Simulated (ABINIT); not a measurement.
Computed results, one entry a study.

### TlH3 (Pm-3m): zone-centre phonons

The structure is cubic, space group Pm-3m (No. 221). The conventional cell has a = 3.904 Å, b = 3.904 Å, c = 3.904 Å, α = 90.00°, β = 90.00°, γ = 90.00°. Tl has 6 H at 1.95 Å nearest. Nearest to H lie 2 Tl at 1.95 Å. Farther neighbours are not listed.

- method: DFT PBEsol, scalar-relativistic, plane waves, PseudoDojo norm-conserving pseudopotentials
- program: ABINIT 10.8.3
- settings of one run: cutoff 40 Ha, 8×8×8 k-mesh, ecutsm 3 Ha, nonlocal form spherical harmonics, Gaussian occupations, smearing width 0.01 Ha, q point (0, 0, 0), tolvrs 1.00e-10
- notes: The structure was built from a prototype and need not be the compound’s stable phase. Spin-orbit coupling is left out, which can matter for the heavy elements here. In a metal the frequencies hang on the k mesh and the smearing, most of all near Kohn anomalies.
- space group after relaxation: Pm-3m
- volume per atom: 14.9 Å³
- highest optical zone-centre mode (no LO-TO term): 1426 cm⁻¹
- lowest optical zone-centre mode: 404.6 cm⁻¹
- imaginary optical modes at the zone centre (no q mesh in this session): none

At the PBEsol level the optical modes of TlH3 (Pm-3m) at the zone centre run from 405 to 1426 cm⁻¹. These are harmonic frequencies at zero temperature: anharmonic shifts and linewidths and thermal expansion are left out.

Measured cost of this study's runs, whether or not they are used above (ABINIT, PBEsol, TlH3, 4 atoms), on shared hosts:

| run | k-mesh | cutoff | hardware | runs | wall time |
| --- | --- | --- | --- | --- | --- |
| single point | 4×4×4 | 40 Ha | 2 MPI ranks of Arm Neoverse V1 | 1 | 16 s |
| relax cell and atoms | 4×4×4 | 32 Ha | 2 MPI ranks of Arm Neoverse V1 | 2 | 14 s to 2.1 min each |
| relax cell and atoms | 8×8×8 | 40 Ha | 2 MPI ranks of Arm Neoverse V1 | 1 | 2.9 min |
| single point | 8×8×8 | 40 Ha | 2 MPI ranks of Arm Neoverse V1 | 1 | 57 s |
| zone-centre linear response | 8×8×8 | 40 Ha | 2 MPI ranks of Arm Neoverse V1 | 1 | 5.6 min |
| zone-centre analysis | 8×8×8 | 40 Ha | 1 thread of Arm Neoverse V1 | 1 | 0.51 s |

Each time is that of one step. Some steps read the files of earlier runs, which need not all be listed here.

[Hosts, paths, dates, database ids (printed as entryN), source tags and the programs' standing remarks are cut or masked in the printed files.]
